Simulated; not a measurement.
## Gaps and forces of random alloy of the zinc-blende GaP-GaAs line, x = 0.25 (64 atoms) up the ladder of functionals

Wanted: a ladder of functionals for random alloy of the zinc-blende GaP-GaAs line, x = 0.25 (64 atoms) at one geometry.

Calculated with an electronic-structure code; Kohn-Sham DFT, PBE, PAW (set soft_2), plane waves.

### Step 1. The structure

The cell holds 64 atoms: 32 Ga, 24 P and 8 As. Its edges and angles: a = 11.140 Å, b = 11.140 Å, c = 11.140 Å, α = 90.0°, β = 90.0°, γ = 90.0°. It derives from GaP (zinc-blende GaP-GaAs) and GaAs, repeated 2×2×2. Zinc-blende GaP-GaAs: 64 atoms, 8 of 32 P sites given to As at random, cell and internal coordinates interpolated linearly between the end members (Vegard's rule); not relaxed, displaced by a Gaussian of 0.02 Å. Lattice constants are starting values near those of PBE.

Limits known from the start: The host structure and its lattice constant were typed by rule, without a check against the phase diagram. The Brillouin zone is sampled at Γ only, in a cell whose shortest periodic width is 11 Å.

### Step 2. Plane-wave single point

The first run fixes the reference, at a cutoff of 420 eV.

File input.yaml:

```yaml
crystal:
  lattice:
    - [11.14, 0.0, 0.0]
    - [0.0, 11.14, 0.0]
    - [0.0, 0.0, 11.14]
  atoms:
    - { symbol: Ga, position: [0.00292, 0.9989, 0.99905] }
    - { symbol: P, position: [0.12307, 0.12655, 0.12087] }
    - { symbol: Ga, position: [0.00313, 0.24863, 0.25057] }
    - { symbol: P, position: [0.12455, 0.37762, 0.3713] }
    - { symbol: Ga, position: [0.24942, 0.99931, 0.25204] }
    - { symbol: P, position: [0.37303, 0.12469, 0.37342] }
    - { symbol: Ga, position: [0.25008, 0.25105, 0.99802] }
    - { symbol: P, position: [0.37706, 0.37662, 0.1259] }
    - { symbol: Ga, position: [0.00162, 0.99877, 0.49978] }
    - { symbol: As, position: [0.12332, 0.12452, 0.62595] }
    - { symbol: Ga, position: [0.99876, 0.24929, 0.74877] }
    - { symbol: P, position: [0.12348, 0.37379, 0.87498] }
    - { symbol: Ga, position: [0.24799, 0.00042, 0.75298] }
    - { symbol: P, position: [0.37633, 0.12466, 0.87341] }
    - { symbol: Ga, position: [0.24866, 0.25304, 0.50009] }
    - { symbol: P, position: [0.37386, 0.37534, 0.62877] }
    - { symbol: Ga, position: [0.00022, 0.50111, 0.00054] }
    - { symbol: P, position: [0.12437, 0.62295, 0.12437] }
    - { symbol: Ga, position: [0.99962, 0.75105, 0.25151] }
    - { symbol: As, position: [0.12667, 0.87551, 0.37659] }
    - { symbol: Ga, position: [0.24865, 0.50225, 0.25092] }
    - { symbol: P, position: [0.37446, 0.62588, 0.37486] }
    - { symbol: Ga, position: [0.25203, 0.75273, 0.00392] }
    - { symbol: P, position: [0.37249, 0.87241, 0.12409] }
    - { symbol: Ga, position: [0.00029, 0.50157, 0.50057] }
    - { symbol: As, position: [0.12137, 0.62445, 0.62649] }
    - { symbol: Ga, position: [0.00041, 0.75137, 0.7496] }
    - { symbol: As, position: [0.12464, 0.87533, 0.87574] }
    - { symbol: Ga, position: [0.25036, 0.50021, 0.7488] }
    - { symbol: P, position: [0.37568, 0.62522, 0.87703] }
    - { symbol: Ga, position: [0.25215, 0.75033, 0.49933] }
    - { symbol: As, position: [0.37385, 0.87576, 0.62514] }
    - { symbol: Ga, position: [0.49938, 8.0e-05, 0.99889] }
    - { symbol: P, position: [0.62625, 0.1242, 0.1272] }
    - { symbol: Ga, position: [0.50072, 0.25107, 0.24803] }
    - { symbol: P, position: [0.6253, 0.37633, 0.37329] }
    - { symbol: Ga, position: [0.74952, 6.0e-05, 0.24753] }
    - { symbol: P, position: [0.87557, 0.12652, 0.37346] }
    - { symbol: Ga, position: [0.75063, 0.24764, 0.99993] }
    - { symbol: P, position: [0.8721, 0.37701, 0.12573] }
    - { symbol: Ga, position: [0.49996, 0.99861, 0.50229] }
    - { symbol: P, position: [0.62853, 0.12166, 0.62722] }
    - { symbol: Ga, position: [0.50292, 0.25061, 0.74785] }
    - { symbol: P, position: [0.62655, 0.37468, 0.87392] }
    - { symbol: Ga, position: [0.74779, 0.00099, 0.75142] }
    - { symbol: P, position: [0.87388, 0.12593, 0.87295] }
    - { symbol: Ga, position: [0.75144, 0.25008, 0.49967] }
    - { symbol: P, position: [0.87482, 0.37656, 0.62635] }
    - { symbol: Ga, position: [0.50095, 0.50025, 0.00014] }
    - { symbol: P, position: [0.62611, 0.62542, 0.12623] }
    - { symbol: Ga, position: [0.49944, 0.74563, 0.25187] }
    - { symbol: P, position: [0.62893, 0.87579, 0.37482] }
    - { symbol: Ga, position: [0.74976, 0.49979, 0.25003] }
    - { symbol: As, position: [0.87299, 0.62407, 0.37321] }
    - { symbol: Ga, position: [0.75045, 0.74947, 0.00089] }
    - { symbol: P, position: [0.87469, 0.87677, 0.12538] }
    - { symbol: Ga, position: [0.50393, 0.4966, 0.49884] }
    - { symbol: As, position: [0.62662, 0.62954, 0.62455] }
    - { symbol: Ga, position: [0.50008, 0.74959, 0.75239] }
    - { symbol: As, position: [0.62448, 0.87622, 0.87443] }
    - { symbol: Ga, position: [0.74772, 0.50056, 0.7509] }
    - { symbol: P, position: [0.87732, 0.6248, 0.87389] }
    - { symbol: Ga, position: [0.75101, 0.75043, 0.5005] }
    - { symbol: P, position: [0.87487, 0.87708, 0.62566] }
kpoints:
  mp_grid: { grid: [1, 1, 1] }
hamiltonian:
  xc: pbe
scf:
  occupations: { method: fermi_dirac, width: 0.025 }
output:
  forces: true
  stress: true
  populations: true
  dos:
    method: { smearing: { sigma: 0.08 } }
    de: 0.1
    projected: { site_lists: { As: [As], Ga: [Ga], P: [P] } }
  eigenvalues: true
  write_density: true
  write_potential: true
  volumetric_format: npy
```

Started as:

```sh
$ dft run input.yaml --threads 4 --pin off --max-ram 8192MiB --backend cpu --events-out ev --progress --plain --runs-dir out
```

Numbers of over 12 decimals in the logs are rounded to 6 here.

Output:

```text
Engine: dft, x86_64-unknown-linux-gnu
Pseudopotentials: kind: paw
Pseudopotential: Ga, paw, valence charge 13, recommended cutoff 420 eV (normal), Ga.paw
Pseudopotential: P, paw, valence charge 5, recommended cutoff 420 eV (normal), P.paw
Pseudopotential: As, paw, valence charge 15, recommended cutoff 420 eV (normal), As.paw
[... 5 lines on functional and potentials left out ...]
Crystal: 64 atoms, lattice volume = 1382.470 Å³
Basis set: ecut = 420 eV, 27081 PW (Γ), exchange–correlation on 150×150×150 points (8 copies of the dense FFT grid, shifted against one another)
Bands: 394, of which v1, the nominal top of the filled ones, is band 328 counted from 1 (327 counted from 0)
Symmetry: 1 space group operations
Space group: P1 (ITA 1), of the structure as read, at distance tolerance 1.1e-4 Å
k-points: 1
[... 7 lines on functional and potentials left out ...]
Initial density: superposition of atomic densities (neutral atoms: chi_scale 0, normalization atom), corrected by the library's trained network
Initial wavefunctions: pseudopotential atomic-orbital guess
Functional: x = pbe(κ = 0.804, μ = 0.219515), c = pbe(β = 0.066725)
SCF iter   1: F=—  HF=-178061.889343 eV  |F-HF|=—  |Δ(HF+E_count)|=         —  Δρ=1.72e-3  dr2=3.00e-2  ethr=1.77e-3  ⟨swp⟩=7.0  Hψ=1587  notcnv=0
preconditioner: auto → Resta (q_TF=auto, 2.410 Å⁻¹)  ε∞=4.0  [insulator: Δε(μ)=1.152 eV  Ē_g=13.876 eV  σ=0.025 eV  W_gap=1.00  n_scr=340 (ndim 8)  ℏωp=24.0 eV  f_vac=0.033  D(μ)=0.00/eV (n_scr^D=0)  ε∞_Penn≈4.0]
SCF iter   2: F=—  HF=-178061.830686 eV  |F-HF|=—  |Δ(HF+E_count)|=   5.87e-2  Δρ=6.90e-4  dr2=7.88e-3  ethr=4.57e-6  ⟨swp⟩=3.0  Hψ=854  notcnv=0  defer=49
SCF iter   3: F=—  HF=-178061.830988 eV  |F-HF|=—  |Δ(HF+E_count)|=   3.02e-4  Δρ=4.55e-4  dr2=1.49e-3  ethr=1.20e-6  ⟨swp⟩=2.0  Hψ=667  notcnv=0  defer=49
SCF iter   4: F=—  HF=-178061.829957 eV  |F-HF|=—  |Δ(HF+E_count)|=   1.03e-3  Δρ=1.43e-4  dr2=2.18e-4  ethr=2.27e-7  ⟨swp⟩=2.0  Hψ=627  notcnv=0  defer=49
SCF iter   5: F=—  HF=-178061.829968 eV  |F-HF|=—  |Δ(HF+E_count)|=   1.02e-5  Δρ=3.70e-5  dr2=1.99e-5  ethr=3.32e-8  ⟨swp⟩=2.0  Hψ=667  notcnv=0  defer=49
SCF iter   6: F=—  HF=-178061.829207 eV  |F-HF|=—  |Δ(HF+E_count)|=   7.60e-4  Δρ=2.15e-5  dr2=4.97e-6  ethr=3.03e-9  ⟨swp⟩=3.0  Hψ=670  notcnv=0  defer=49
SCF iter   7: F=—  HF=-178061.829208 eV  |F-HF|=—  |Δ(HF+E_count)|=   3.56e-7  Δρ=8.81e-6  dr2=7.72e-7  ethr=7.58e-10  ⟨swp⟩=2.0  Hψ=667  notcnv=0  defer=49
SCF iter   8: F=—  HF=-178061.829208 eV  |F-HF|=—  |Δ(HF+E_count)|=   8.12e-7  Δρ=1.62e-6  dr2=1.09e-7  ethr=1.18e-10  ⟨swp⟩=2.0  Hψ=667  notcnv=0  defer=49
SCF iter   9: F=-178061.829208 eV  HF=-178061.829208 eV  |F-HF|=6.00e-9  |Δ(HF+E_count)|=   1.63e-8  Δρ=7.23e-7  dr2=7.24e-9  ethr=1.52e-11  ⟨swp⟩=19.0  Hψ=3522  notcnv=0
SCF 1 converged in 9 iterations: F = -178061.829208 eV  dr2 = 7.24e-9
  greatest PAW one-centre occupation: 0.999 electrons in one spin orbital (limit 2), on the As atom at site 27 (counted from 0), in its partial waves of l = 2
SCF converged after 9 iterations
Free energy (F): -178061.829208 eV
Harris-Foulkes:  -178061.829208 eV  (|F-HF|=6.00e-9)
Internal energy: -178061.829208 eV  (E = F + TS)
E sigma→0 (E₀):  -178061.829208 eV
Fermi energy:    7.575325 eV
--- Per-component energies (eV) ---
  E_band       = -4172.668186
  E_kinetic    = 6206.484356
  E_local      = -90549.038054  (includes V_loc(G=0)·N_el)
  E_nonlocal   = 9055.785959
  E_hartree    = 43291.050433
  E_xc         = -4307.647355
  E_vxc        = -3932.578776  (∫ρ·V_xc dr)
  E_paw        = -92019.056557  (= ΣΔE_a)
  E_vpaw       = -11535.425289  (= ΣTr[D̂ρ^β])
  E_aug_tail   = -0.003404  (compensation charges beyond the density's cutoff)
  E_ewald      = -49739.404586
  E_smearing   = -0.000000  (= −TS)
  E_closure    = -0.000000  (closes the sum)
  Σ components = -178061.829208   (vs F -178061.829208, Δ=0.00e0)
--- Forces (eV/Å), atoms counted from 1 ---
  atom   1  Ga    -0.91499689     0.61790894     0.38853372
  atom   2  P      0.39798951    -0.16127810     0.39034425
  atom   3  Ga    -0.38759188     0.23112487    -0.28412724
  atom   4  P      0.06745125    -0.13570131     0.46441344
  atom   5  Ga     0.30170624     0.53370097    -0.84045674
  atom   6  P      0.34181577     0.22260948     0.23850097
  atom   7  Ga     0.15735055     0.02425041     0.07538129
  atom   8  P     -0.28685076    -0.04446386    -0.13395945
  atom   9  Ga    -1.02965708     0.21961668     0.02870334
  atom  10  As     0.23793021     0.16616621    -0.15638225
  atom  11  Ga    -0.41582228     0.51082400     0.45464648
  atom  12  P      0.10484118     0.17802362    -0.07421799
  atom  13  Ga     0.55562086     0.42824273     0.07301640
  atom  14  P     -0.02015457     0.21091107     0.11336563
[...]
atom  63  Ga     0.23565376     0.92674022    -0.14940884
  atom  64  P     -0.02070102    -0.08453288    -0.01268109
  max |Σ_I F_I| component: 1.66e-6 eV/Å
--- Stress (GPa, compression-positive) ---
        0.263007       0.087644      -0.100003
        0.087644       0.282375       0.134851
       -0.100003       0.134851       0.280280
  P = ⅓ Tr σ = 0.2752 GPa (2.752 kbar)
--- Band table (eV) ---
  k-point 0: bands = ["-28.0229", "-28.0207", "-28.0193", "-28.0174", [... 378 levels ...], "11.7055", "11.7143", "11.7248", "11.7664", "12.4325", "12.4416", "12.4484", "12.4575", "12.4955", "12.5053", "12.5230", "12.5310"]
--- Löwdin populations: 64 sites ---
  site symbol       q [e]
     0     Ga     12.9203
     1      P      5.0372
     2     Ga     12.9201
[...]
63      P      5.0435
  spilling = 0.002201 (of n_electrons = 656.000000)
```

Run time: 29 s. Hardware: 4 threads of AMD EPYC 7B13 (Zen 3), shared host; peak memory 1.9 GiB; 96 s of CPU time.

In the SCF lines HF is the Harris–Foulkes energy and dr2 the Hartree energy of the density residual, in eV; the loop may stop once dr2 is under the threshold and the program's other checks hold. Hψ counts applications of the Hamiltonian.

Numbers from this run:

```
free energy                                      : -178061.8292 eV
free energy per atom                             : -2782.2161 eV/atom
SCF cycles                                       : 9
pressure                                         : 0.2752 GPa
r.m.s. force component                           : 0.3405 eV/Å
longest force                                    : 1.17 eV/Å
Fermi energy                                     : 7.575 eV
gap (highest filled to lowest empty level) : 1.144 eV
spilling of the projection                       : 0.002201
```

The r.m.s. force component of 0.34 eV/Å and the pressure of 0.28 GPa set the scale for the differences below.

### Step 3. Functional HSE06

HSE06 mixes in a quarter of exact exchange at short range, which counters self-interaction, at a higher cost.

This step: Kohn-Sham DFT, HSE06, PAW (set soft_2), plane waves.

Edit input.yaml of step 2 so:

```diff
@@ -10,3 +10,3 @@
 hamiltonian:
-  xc: pbe
+  xc: hse06
 scf:
@@ -22,4 +22 @@
   eigenvalues: true
-  write_density: true
-  write_potential: true
-  volumetric_format: npy
```

Output:

```text
Warning: output.stress: scf.convergence.dr2_threshold = 1e-7 eV (the SCF's general default) is looser than the 1.6e-9 eV advised for a printed stress (1e-10 eV for each atom of the cell: 64, of which 16 are counted). What an SCF threshold leaves in a stress goes as its square root, and in the free energy as the threshold itself, and one threshold admits the most on a small cell: [...]
Warning: output.stress: scf.exx.energy_threshold = 1e-6 eV is looser than the 1.6e-7 eV advised for a stress under a hybrid functional (1e-8 eV for each atom of the cell: 64, of which 16 are counted). Every SCF of the exchange loop can meet its threshold on dr2 while the loop round them stops early: [...]
exact exchange: scf.exx.singularity resolves to wigner_seitz, which cuts the screened interaction at the faces of the exchange supercell's Wigner-Seitz cell, so that each pair interacts once, at the shortest of its separations (the periodic images that this leaves out come, [...]
[...]
Crystal: 64 atoms, lattice volume = 1382.470 Å³
Basis set: ecut = 420 eV, 27081 PW (Γ), exchange–correlation on 150×150×150 points (8 copies of the dense FFT grid, shifted against one another)
Bands: 394, of which v1, the nominal top of the filled ones, is band 328 counted from 1 (327 counted from 0)
Symmetry: 1 space group operations
[...]
k-points: 1
[...]
SCF iter   1: F=—  HF=-178061.801715 eV  |F-HF|=—  |Δ(HF+E_count)|=         —  Δρ=1.59e-3  dr2=2.10e-2  ethr=1.77e-3  ⟨swp⟩=12.0  Hψ=1628  notcnv=0
[...]
iter 5 solved again at ethr=1.47e-8 eV; its pass at ethr=1.51e-7 eV (dr2=9.63e-5 eV) is discarded
SCF iter   5: F=-178061.817210 eV  HF=-178061.817272 eV  |F-HF|=6.25e-5  |Δ(HF+E_count)|=   2.62e-5  Δρ=7.22e-5  dr2=1.21e-4  ethr=1.47e-8  ⟨swp⟩=6.0  Hψ=1636  notcnv=0  defer=8
eigensolver tolerance schedule calibrated: the retry pair's looser diagonalisation under-reported the residual by θ = 0.20 (0.20/decade); ethr = c·dr2/N_el runs at the constant in force after the calibration composes with the one it found (an armed cap, an earlier calibration), c = 2.5e-2
SCF 1 stopped early in 5 iterations: F = -178061.817210 eV  dr2 = 1.21e-4
[...]
Exchange kernel: α = 0.2500, screened, ω = 0.2079 Å⁻¹, Wigner–Seitz truncation, v(0) = 953.1081 eV·Å³, q-mesh 1×1×1, nearest image of the exchange supercell L = 11.14 Å, pair-density grid 50×50×50, without the augmentation charges, whose exchange is taken in its separable form (sized by the pseudopotential files, [...]
Frozen-core exchange: fock
SCF iter   1: F=—  HF=-178101.769202 eV  |F-HF|=—  |Δ(HF+E_count)|=         —  Δρ=1.27e-2  dr2=8.89e-1  ethr=1.84e-7  ⟨swp⟩=18.0  Hψ=2435  notcnv=0
[...]
SCF iter   7: F=—  HF=-178101.533937 eV  |F-HF|=—  |Δ(HF+E_count)|=   7.44e-3  Δρ=2.31e-4  dr2=4.44e-4  ethr=3.15e-9  ⟨swp⟩=6.0  Hψ=1696  notcnv=0  defer=5
SCF iter   8: F=-178101.533652 eV  HF=-178101.533657 eV  |F-HF|=5.63e-6  |Δ(HF+E_count)|=   2.79e-4  Δρ=2.42e-5  dr2=1.20e-5  ethr=3.15e-9  ⟨swp⟩=4.0  Hψ=1347  notcnv=0
SCF 2 stopped early in 8 iterations: F = -178101.533652 eV  dr2 = 1.20e-5
  Residual-converged pass: ⟨swp⟩=3.0  Hψ=812  notcnv=0  max |occ|·‖R‖ = 6.3e-6 eV (tolerance 6.7e-6 eV)  dr2=1.20e-5  dr2_onsite=8.81e-7  max |Δocc| = 0.0e0
hybrid outer 1: dexx = +3.018e-1 eV, tail = 9.01e-4 eV
[...]
Frozen-core exchange: fock
SCF iter   1: F=—  HF=-178101.528544 eV  |F-HF|=—  |Δ(HF+E_count)|=         —  Δρ=5.32e-5  dr2=6.77e-5  ethr=6.87e-7  ⟨swp⟩=14.0  Hψ=997  notcnv=0
[...]
SCF iter   7: F=—  HF=-178101.528574 eV  |F-HF|=—  |Δ(HF+E_count)|=   7.09e-8  Δρ=8.16e-7  dr2=3.13e-8  ethr=2.80e-12 (applied; sched 1.00e-12)  ⟨swp⟩=8.0  Hψ=1060  notcnv=0
SCF iter   8: F=-178101.528574 eV  HF=-178101.528574 eV  |F-HF|=1.95e-9  |Δ(HF+E_count)|=   5.91e-9  Δρ=2.10e-7  dr2=2.67e-9  ethr=3.12e-12 (applied; sched 1.00e-12)  ⟨swp⟩=3.0  Hψ=769  notcnv=0
SCF 3 converged in 8 iterations: F = -178101.528574 eV  dr2 = 2.67e-9
[...]
hybrid outer 2: dexx = +3.077e-5 eV, tail = 4.40e-7 eV, Δε = 2.43e-3 eV (about 6.49e-5 eV left of the loop's levels), ΔF = 4.53e-3 eV/Å (tail 6.77e-4)
[...]
Frozen-core exchange: fock
SCF iter   1: F=—  HF=-178101.528571 eV  |F-HF|=—  |Δ(HF+E_count)|=         —  Δρ=1.45e-6  dr2=3.41e-8  ethr=3.35e-10  ⟨swp⟩=20.0  Hψ=1179  notcnv=8
[...]
SCF iter   2: F=-178101.528571 eV  HF=-178101.528571 eV  |F-HF|=5.24e-9  |Δ(HF+E_count)|=  3.49e-10  Δρ=4.59e-7  dr2=1.09e-8  ethr=7.68e-12 (applied; sched 1.00e-12)  ⟨swp⟩=4.0  Hψ=1086  notcnv=0
SCF 4 converged in 2 iterations: F = -178101.528571 eV  dr2 = 1.09e-8
[...]
hybrid SCF converged: 3 outer / 18 inner (+5 warm-up), last move |dexx| = 1.83e-8 eV, tail = 2.40e-8 eV
Stability not checked: this state was not tested for a lower state beside it, because the functional holds exact exchange (a hybrid, or Hartree-Fock), whose exchange loop this test does not read (fock_operator; see scf.lower_state_search)
Free energy (F): -178101.528571 eV
Frozen-core exchange: fock
[...]
Internal energy: -178101.528571 eV  (E = F + TS)
E sigma→0 (E₀):  -178101.528571 eV
Fermi energy:    7.608481 eV
[...]
Σ components = -178101.528571   (vs F -178101.528571, Δ=-2.91e-11)
--- Forces (eV/Å), atoms counted from 1 ---
  atom   1  Ga    -0.93309856     0.62511919     0.38229797
  atom   2  P      0.42118219    -0.17303914     0.41801690
  atom   3  Ga    -0.41295032     0.24564095    -0.29898996
  atom   4  P      0.07308985    -0.14771100     0.50032818
[...]
atom  64  P     -0.01343608    -0.09705133    -0.01808925
  max |Σ_I F_I| component: 1.41e-4 eV/Å
--- Stress (GPa, compression-positive) ---
       -1.674633       0.087807      -0.099118
        0.087807      -1.652813       0.133641
       -0.099118       0.133641      -1.656069
  P = ⅓ Tr σ = -1.6612 GPa (-16.612 kbar)
--- Band table (eV) ---
[...]
--- Löwdin populations: 64 sites ---
  site symbol       q [e]
     0     Ga     12.8778
     1      P      5.0793
     2     Ga     12.8762
[...]
63      P      5.0844
  spilling = 0.002258 (of n_electrons = 656.000000)
```

It took 5.6 min on 4 threads; peak memory 4.4 GiB.

The program notes that the exchange threshold is loose for the stress and the SCF threshold is loose for the stress.

Forces differ from the reference by 13 meV/Å r.m.s., 3.9 % of their size; the pressure by -1.9 GPa and the gap by +0.98 eV. It took 5.6 min and 23 cycles; the reference's time can't be set against it, since the two runs asked for unlike analyses.

The run gave:

```yaml
free_energy: -178101.5286 eV
free_energy_per_atom: -2782.8364 eV/atom
scf_cycles: 23
pressure: -1.661 GPa
r_m_s_force_component: 0.3483 eV/Å
longest_force: 1.186 eV/Å
fermi_energy: 7.608 eV
spacing_of_highest_filled_and_lowest_empty_level: 2.12 eV
spilling_of_the_projection: 0.002258
```

Length of the force by element:

```csv
element,coordination,atoms,mean length of the force (eV/Å),spread,least,most
As,all,8,0.466,0.147,0.343,0.760
Ga,all,32,0.643,0.305,0.0809,1.19
P,all,24,0.418,0.200,0.0996,0.900
```

Löwdin charges by element (they lack the spilled electrons, 0.023 e an atom on average):

```csv
element,coordination,atoms,mean charge (e),spread,least,most
As,all,8,-0.0639,0.0033,-0.0695,-0.0588
Ga,all,32,0.122,0.004,0.114,0.129
P,all,24,-0.0797,0.0043,-0.0871,-0.0718
```

States in the cell by windows of 1 eV, zero at the Fermi level; the larger projections on atomic orbitals stand beside the total:

```csv
from (eV),to (eV),total,P p,Ga p,Ga s,As p
-10,-9,0.0,0.0,0.0,0.0,0.0
-9,-8,20.1,6.5,1.5,8.9,2.8
-8,-7,7.1,2.4,0.4,3.3,0.7
-7,-6,22.9,7.6,2.5,7.4,2.5
-6,-5,10.3,3.7,0.5,2.8,1.3
-5,-4,49.8,22.6,17.2,1.7,7.2
-4,-3,11.9,6.1,4.0,0.0,1.8
-3,-2,63.9,35.5,16.7,0.0,11.0
-2,-1,5.5,3.6,0.6,0.0,1.2
-1,0,0.5,0.3,0.1,0.0,0.1
0,1,0.4,0.0,0.0,0.2,0.0
1,2,33.6,4.0,10.9,8.9,1.3
2,3,24.0,4.3,8.4,5.2,1.3
3,4,18.0,2.5,7.5,1.7,0.8
4,5,40.0,10.3,14.8,4.5,2.8
```

The curve was stored every 0.10 eV, coarse against its broadening of 0.08 eV, so these counts are rough.

Between -26 and -10 eV lie 384 more states.

The stored curve holds about 576 of the 656 electrons; the rest, give or take the few that broadening carries across the Fermi level, lie in deeper levels below its range.

The levels nearest the highest filled one (over half full), pooled over k-points and spins:

```csv
level less the highest filled one (eV),occupation
-1.15,2
-1.14,2
-1.12,2
-0.0461,2
-0.0419,2
0,2
2.12,0
2.17,0
2.18,0
2.19,0
2.21,0
2.24,0
```

(Part 1 of 3 ends here.)

[Logs are printed without paths, hosts, clocks, repeated set-up lines and the standing remarks that a program may print on its own settings, such as how far it seeks lower states.]

[Hosts, paths, dates, database ids (printed as entryN), source tags and the programs' standing remarks are cut or masked in the printed files.]
